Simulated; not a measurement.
## HCl (I4/mmm): phonons and vibrational spectra

Aim: the phonons of HCl (I4/mmm) at a cell relaxed beforehand at this level. After the zone centre comes a 2×2×2 q mesh on a 8×8×8 k mesh.

Method: DFT PBEsol, scalar-relativistic, plane waves, PAW.

The database entry behind the starting cell is an old determination (1933), so it need not match the best structure at ambient conditions.

### Step 1. The starting structure

Symmetry: I4/mmm, No. 139, tetragonal system. The conventional cell has a = 5.328 Å, b = 5.328 Å, c = 3.067 Å, α = 90.00°, β = 90.00°, γ = 90.00°. H has 2 Cl at 1.53 Å nearest. Nearest to Cl lie 2 H at 1.53 Å. Farther neighbours and most contacts between anions are not listed.

As a file:

```cif
data_structure
_symmetry_space_group_name_H-M 'P 1'
_symmetry_Int_Tables_number 1
_cell_length_a 5.3283
_cell_length_b 4.0679
_cell_length_c 4.0677
_cell_angle_alpha 81.829
_cell_angle_beta 49.087
_cell_angle_gamma 49.084
_cell_volume 43.54
loop_
_atom_site_label
_atom_site_type_symbol
_atom_site_fract_x
_atom_site_fract_y
_atom_site_fract_z
_atom_site_occupancy
H1 H 0.00000 0.00000 0.00000 1
Cl2 Cl 0.50000 0.50000 0.50000 1
```

### Step 2. Modes at Γ

The cell comes from relaxations at this level that are not shown. The zone centre comes first: it holds the modes that light can see, as far as symmetry allows. The response to a homogeneous field gives the Born charges and the dielectric tensor.

input.yaml reads:

```yaml
crystal:
  lattice:
    - [0.0, 3.767598159, 3.7677631685]
    - [1.5335276855, 0.0, 3.7677631685]
    - [1.5335276855, 3.767598159, 0.0]
  atoms:
    - { symbol: H, position: [0.0, 0.0, 0.0] }
    - { symbol: Cl, position: [0.5, 0.5, 0.5] }
kpoints:
  mp_grid: { grid: [8, 8, 8] }
hamiltonian:
  xc: pbesol
scf:
  occupations: { method: fixed }
output:
  eigenvalues: true
phonons:
  method: dfpt
  dielectric: true
  rigid_motions: translations
```

Started as:

```sh
> dft run input.yaml --threads 4 --pin off --max-ram 7168MiB --backend cpu --events-out ev --progress --plain --runs-dir out
```

Numbers of over 12 decimals in the logs are rounded to 6 here.

The log of the run:

```text
Warning: 8 symmetry operations that the atoms keep within the bar at which the run's group was sought (crystal.symmetry.tolerance 1.0e-5, or twice it) were not taken beside the 8 unitary ones that the detection took (of a slab, those that keep its plane). If the more symmetric cell is meant, write the vectors of crystal.lattice to more decimals, or, with the positions in fractional coordinates, give it by lengths and [...]
Engine: dft, aarch64-unknown-linux-gnu
Pseudopotentials: kind: paw
Pseudopotential: H, paw, valence charge 1, recommended cutoff 420 eV (normal), H.paw
Pseudopotential: Cl, paw, valence charge 7, recommended cutoff 420 eV (normal), Cl.paw
Functional definition: PBEsol
  exchange = pbesol_x
  correlation = pbesol_c
Crystal: 2 atoms, lattice volume = 43.538 Å³
Basis set: ecut = 420 eV, 821 PW (Γ), exchange–correlation on 72×72×72 points (8 copies of the dense FFT grid, shifted against one another)
Bands: 8, of which v1, the nominal top of the filled ones, is band 4 counted from 1 (3 counted from 0)
Symmetry: 8 space group operations
k-points: 260 of 512 (irreducible under 1 space group operation, time reversal used)
Non-local potential: H, projectors of the file, l = 0: 2, l = 1: 1
Non-local potential: Cl, projectors of the file, l = 0: 2, l = 1: 2, l = 2: 2
PAW form: soft (Blöchl's): semilocal exchange-correlation on the pseudo side does not see the compensation charge
PAW frozen core: Cl, regenerated for the run's functional, and the local potential with it (the file was generated under x = pbe(κ = 0.804, μ = 0.219515), c = pbe(β = 0.066725))
PAW one-centre angular grid: H, 110 points (default); XC on 64 Gauss nodes
PAW one-centre angular grid: Cl, 110 points (default); XC on 64 Gauss nodes
Initial density: superposition of atomic densities (neutral atoms: chi_scale 0, normalization atom), corrected by the library's trained network
Initial wavefunctions: pseudopotential atomic-orbital guess
Functional: x = pbesol(κ = 0.804, μ = 0.123457), c = pbesol(β = 0.046)
SCF iter   1: F=—  HF=-1076.903370 eV  |F-HF|=—  |Δ(HF+E_count)|=         —  Δρ=6.73e-3  dr2=9.04e-3  ethr=1.77e-3  ⟨swp⟩=5.2  Hψ=14813  notcnv=0  defer=476
preconditioner: auto → none  [insulator: Δε(μ)=2.950 eV  Ē_g=14.930 eV  n_scr=4 (ndim 8)  ℏωp=15.9 eV  f_vac=0.179  ε∞_Penn≈2.1]
SCF iter   2: F=—  HF=-1076.902051 eV  |F-HF|=—  |Δ(HF+E_count)|=   1.32e-3  Δρ=2.80e-3  dr2=1.53e-3  ethr=1.13e-4  ⟨swp⟩=2.0  Hψ=4680  notcnv=0  defer=519
SCF iter   3: F=—  HF=-1076.902011 eV  |F-HF|=—  |Δ(HF+E_count)|=   4.02e-5  Δρ=4.25e-4  dr2=6.89e-5  ethr=1.92e-5  ⟨swp⟩=3.0  Hψ=3548  notcnv=0  defer=520
SCF iter   4: F=—  HF=-1076.901995 eV  |F-HF|=—  |Δ(HF+E_count)|=   1.52e-5  Δρ=7.28e-5  dr2=1.19e-6  ethr=8.61e-7  ⟨swp⟩=2.5  Hψ=3352  notcnv=0  defer=341
SCF iter   5: F=—  HF=-1076.902002 eV  |F-HF|=—  |Δ(HF+E_count)|=   6.04e-6  Δρ=1.21e-5  dr2=6.37e-8  ethr=1.49e-8  ⟨swp⟩=2.7  Hψ=3192  notcnv=0  defer=25
SCF iter   6: F=—  HF=-1076.902002 eV  |F-HF|=—  |Δ(HF+E_count)|=   1.66e-7  Δρ=3.15e-6  dr2=3.96e-9  ethr=7.96e-10  ⟨swp⟩=2.3  Hψ=2997  notcnv=0  defer=99
SCF iter   7: F=-1076.902002 eV  HF=-1076.902002 eV  |F-HF|=2.27e-12  |Δ(HF+E_count)|=  7.48e-10  Δρ=1.41e-7  dr2=8.51e-12  ethr=1.25e-12  ⟨swp⟩=7.6  Hψ=15621  notcnv=0
SCF 1 converged in 7 iterations: F = -1076.902002 eV  dr2 = 8.51e-12
  greatest PAW one-centre occupation: 0.897 electrons in one spin orbital (limit 2), on the Cl atom at site 1 (counted from 0), in its partial waves of l = 0
NSCF: frozen V_eff on 1 k-points
DFPT response loops at Γ: preconditioner auto → none (the input reference at scf.mixing.eps_inf says where Resta's filter doesn't serve); β = 0.50; Broyden in place of MSR1
── the response to a field inside a basis, on 20×20×20 k-points: an SCF that follows is theirs, and a resumed run solves both again ──
Bands: 5, of which v1, the nominal top of the filled ones, is band 4 counted from 1 (3 counted from 0)
k-points: 4000 of 8000 (irreducible under 2 space group operations)
Initial density: handed on by an earlier stage of this run
Initial wavefunctions: pseudopotential atomic-orbital guess (no wavefunctions were taken with the density)
Eigensolver: Dense (4000 Hₖ)
SCF iter   1: F=—  HF=-1076.910397 eV  |F-HF|=—  |Δ(HF+E_count)|=         —  Δρ=7.81e-4  dr2=1.46e-4  ethr=1.00e-1
preconditioner: auto → none  [insulator: Δε(μ)=3.007 eV  Ē_g=11.969 eV  n_scr=4 (ndim 8)  ℏωp=15.9 eV  f_vac=0.180  ε∞_Penn≈2.8]
SCF iter   2: F=—  HF=-1076.910355 eV  |F-HF|=—  |Δ(HF+E_count)|=   4.13e-5  Δρ=2.79e-4  dr2=1.34e-5  ethr=1.83e-6
SCF iter   3: F=—  HF=-1076.910352 eV  |F-HF|=—  |Δ(HF+E_count)|=   3.17e-6  Δρ=6.56e-5  dr2=7.69e-7  ethr=1.68e-7
SCF iter   4: F=-1076.910352 eV  HF=-1076.910352 eV  |F-HF|=2.85e-9  |Δ(HF+E_count)|=   1.44e-7  Δρ=4.28e-6  dr2=2.24e-9  ethr=9.61e-9
SCF 1 converged in 4 iterations: F = -1076.910352 eV  dr2 = 2.24e-9
DFPT response loops at Γ: mixed as the last ones told, above
WARN: field response: inside a basis, on 20×20×20 points, no mesh in reach settles it: take ε∞, Z* and everything formed from them with what they may err, as stated (eps_inf_uncertainty, zstar_uncertainty_e), and compare with field_mesh: kpoints on a denser kpoints.mp_grid
WARN: field response: ε∞ stands inside a basis, on 20×20×20 points; the force constants stand on the 8×8×8 k-mesh, whose period is 9.34 times the interband length at k = (0.0000, -0.5000, -0.5000), direct gap 3.367 eV, under 14: take them and everything formed from them as unconverged, and compare with a denser kpoints.mp_grid
SCF converged after 7 iterations
Free energy (F): -1076.902002 eV
Harris-Foulkes:  -1076.902002 eV  (|F-HF|=2.27e-12)
Internal energy: -1076.902002 eV  (E = F + TS)
E sigma→0 (E₀):  -1076.902002 eV
Fermi energy:    -2.491256 eV
--- Per-component energies (eV) ---
  E_band       = -57.671331
  E_kinetic    = 172.396004
  E_local      = -364.515722  (includes V_loc(G=0)·N_el)
  E_nonlocal   = 30.325591
  E_hartree    = 116.637890
  E_xc         = -113.551363
  E_vxc        = -131.195477  (∫ρ·V_xc dr)
  E_paw        = -642.336245  (= ΣΔE_a)
  E_vpaw       = 2.043250  (= ΣTr[D̂ρ^β])
  E_aug_tail   = -0.000755  (compensation charges beyond the density's cutoff)
  E_ewald      = -275.935834
  E_core_change = 0.078432  (= ΣΔE_core)
  E_smearing   = -0.000000  (= −TS)
  E_closure    = 0.000000  (closes the sum)
  Σ components = -1076.902002   (vs F -1076.902002, Δ=0.00e0)
--- Band table (eV; the first three rows and the last of 260) ---
  k-point 0: bands = ["-16.8257", "-2.9151", "-2.9149", "-2.8520", "0.6170", "4.3210", "8.1562", "13.3820"]
  k-point 1: bands = ["-16.6408", "-4.6543", "-2.8893", "-2.8721", "2.7702", "4.7514", "8.4383", "11.5722"]
  k-point 2: bands = ["-16.1242", "-7.0915", "-2.8008", "-2.7558", "5.5629", "6.5342", "8.5395", "9.6307"]
  k-point 259: bands = ["-15.0699", "-9.7781", "-2.6060", "-2.5548", "6.1874", "7.0332", "10.3369", "11.7749"]
--- Phonons (Γ-DFPT): 6 representative perturbations + reference, on 260 of 512 k-points (Σ response iterations 24) ---
  k mesh reduced under 1 symmetry operation, with k and −k counted as one. Each operation leaves every solved perturbation unchanged. A smaller set is not considered because the run solves the response to a homogeneous field
  ASR residual: 1.961e-4 → 0.000e0 eV/Å²; symmetrization residual: 6.522e-7 eV/Å²
  ASR residual per site (eV/Å²): 7.11e-5 1.96e-4
  Γ frequencies (cm⁻¹): -1973.84 -910.98 -910.98 0.00 0.00 0.00
  ε∞ (high-frequency dielectric tensor):
        7.378502     0.000000     0.000000
        0.000000     1.886324     0.000000
        0.000000     0.000000     1.886288
  softest optical mode at Γ: -1973.84 cm⁻¹; the repairs (sum rule, projections) moved no ω² at Γ by more than (4.50 cm⁻¹)²
  Born effective charges Z* (e; rows j = field, columns β = displacement):
    site 0:
         6.05689    0.00000    0.00000
         0.00000    0.25494    0.00000
         0.00000    0.00000    0.25518
    site 1:
        -6.05689    0.00000    0.00000
         0.00000   -0.25494    0.00000
         0.00000    0.00000   -0.25518
  Z* charge neutrality: 1.038e-2 e pre-enforcement
  solved inside a basis spanned on kpoints, on 20×20×20 k-points, which do not settle them: ε∞ is read to err by 1.1e-1, Z* by 1.2e-1 e (field_mesh: kpoints solves on kpoints); Z* is corrected for what the basis lacks
  optical modes at Γ without the LO–TO term, one row a degenerate level:
      ω (cm⁻¹)  modes    IR ((D/Å)²/amu)
      -1973.84      1           863.5290
       -910.98      1             1.5299
       -910.98      1             1.5328
  optical modes at Γ + LO–TO along q̂ = [1.0000, 0.0000, 0.0000]:
      ω (cm⁻¹)  modes    IR ((D/Å)²/amu)
       -910.98      1             1.5299
       -910.98      1             1.5328
       1355.42      1           863.5290
  optical modes at Γ + LO–TO along q̂ = [0.0000, 1.0000, 0.0000]:
      ω (cm⁻¹)  modes    IR ((D/Å)²/amu)
      -1973.84      1           863.5290
       -910.98      1             1.5328
       -888.91      1             1.5299
  optical modes at Γ + LO–TO along q̂ = [0.0000, 0.0000, 1.0000]:
      ω (cm⁻¹)  modes    IR ((D/Å)²/amu)
      -1973.84      1           863.5290
       -910.98      1             1.5299
       -888.86      1             1.5328
```

Run time: 93 s. Hardware: 4 threads of Arm Neoverse V2, shared host; peak memory 3.2 GiB.

This step gave:

| Item | Value |
| --- | --- |
| gap on the k-mesh | 2.888 eV |
| volume per atom | 21.77 Å³ |
| sum-rule residual before enforcement | 1.96e-4 eV/Å² |
| miss of the charge sum rule | 0.01038 e |
| estimated error of the dielectric tensor | 0.1086 |
| estimated error of the Born charges | 0.1169 e |
| point group | mmm |
| highest optical mode at the zone centre (no LO-TO term) | -911.0 cm⁻¹ |
| lowest optical zone-centre mode | -1974 cm⁻¹ |
| mean high-frequency dielectric constant | 3.717 |
| largest Born charge (third of the trace) | 2.189 e |
| top of the zone-centre spectrum with the field | 1355 cm⁻¹ |

Without the LO-TO term. Patterns of degenerate modes are one choice out of their space. The modes at Γ (shares of kinetic energy by element, %) (negative means imaginary):

```tsv
mode	frequency (cm⁻¹)	symmetry	H %	Cl %
1	-1973.8	B3u	97	3
2	-911.0	not assigned	97	3
3	-911.0	not assigned	97	3
4	0.0	acoustic	3	97
5	0.0	acoustic	3	97
6	0.0	acoustic	3	97
```

Displacements in mode 1 (-1973.8 cm⁻¹), the largest set to 1:
```
H1   1.00  0.00  0.00
Cl2 -0.03  0.00  0.00
```

Displacements in mode 2 (-911.0 cm⁻¹), the largest set to 1:
```
H1   0.00  1.00  0.00
Cl2  0.00 -0.03  0.00
```

High-frequency dielectric tensor, which the program warns is not settled by the k meshes in reach. Tensor:

```tsv
	x	y	z
x	7.378	0	0
y	0	1.886	0
z	0	0	1.886
```

Optical modes at the zone centre, without and with the macroscopic field of the longitudinal modes; each column is sorted by frequency, so a row need not hold one and the same mode. Modes with and without the field, by row:

```tsv
rank among optical modes	no field (cm⁻¹)	q along (1, 0, 0) (cm⁻¹)	q along (0, 1, 0) (cm⁻¹)
1	-1974	-911	-1974
2	-911	-911	-911
3	-911	1355	-888.9
```

Born charge (rows field, columns displacement) (e), principal values of the symmetric part by kind of site:

```tsv
atom	atoms with these values	low	middle	high	mean
H1	1	0.25	0.26	6.06	2.19
Cl2	1	-6.06	-0.26	-0.25	-2.19
```

In full for Cl2:

```
-6.06  0.00  0.00
 0.00 -0.25  0.00
 0.00  0.00 -0.26
```

Before it was imposed, the acoustic sum rule was missed by 2.0e-4 eV/Å² and the charge sum rule by 0.010 e. Small misses are needed for a sound result but don't prove that mesh and cutoff are converged. The lowest optical mode is imaginary, 1973.8i cm⁻¹, so the energy falls along it.

The log warns of the k mesh: “the force constants stand on the 8×8×8 k-mesh, whose period is 9.34 times the interband length at k = (0.0000, -0.5000, -0.5000), direct gap 3.367 eV, under 14: take them and everything formed from them as unconverged”.

(Part 1 of 2 ends here.)

[Logs are printed without paths, hosts, clocks, repeated set-up lines and the standing remarks that a program may print on its own settings, such as how far it seeks lower states.]

[Hosts, paths, dates, database ids (printed as entryN), source tags and the programs' standing remarks are cut or masked in the printed files.]
